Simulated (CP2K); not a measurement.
Two runs for the Si L₂,₃ edge of silylacetylene. Run A: CP2K XAS_TDP, all-electron GAPW, PBEh(45%), aug-pc-1, TDA, ZORA, spin–orbit coupling. Run B differs in one setting.

First lines with a strength over 0.0003. A:

| atom | energy (eV) | states | strength, one atom |
| --- | --- | --- | --- |
| Si3 (bonded to C and 3 H) | 101.11 | 2 | 0.0006 |
|  | 101.14 | 2 | 0.0003 |
|  | 101.18 | 4 | 0.0059 |
|  | 101.21 | 2 | 0.0026 |
|  | 101.33 | 1 | 0.0066 |

B:

| atom | energy (eV) | states | strength, one atom |
| --- | --- | --- | --- |
| Si3 (bonded to C and 3 H) | 103.51 | 2 | 0.0007 |
|  | 103.61 | 4 | 0.0079 |
|  | 103.65 | 2 | 0.0023 |
|  | 103.75 | 1 | 0.0083 |
|  | 103.82 | 2 | 0.0005 |

Q: Which was it: the basis, GW2X switched on, the functional?

The functional (functional from PBEh(45%) to PBEh(60%); the lines alone don't name the new value). A functional moves all lines by electronvolts and changes their spacings and strengths. The lowest line over the strength cut lies at 103.51 eV, against 101.11 eV (PBEh(45%), aug-pc-1).

What the underlying runs cost (CP2K, core-level spectrum, C2H4Si, 7 atoms, basis aug-pc-1), all on 2 threads of Intel Xeon 6975P-C (Granite Rapids), shared host:

| level | wall time |
| --- | --- |
| PBEh(45%), all-electron | 83 s |
| PBEh(60%), all-electron | 42 s |

[Hosts, paths, dates, database ids (printed as entryN), source tags and the programs' standing remarks are cut or masked in the printed files.]
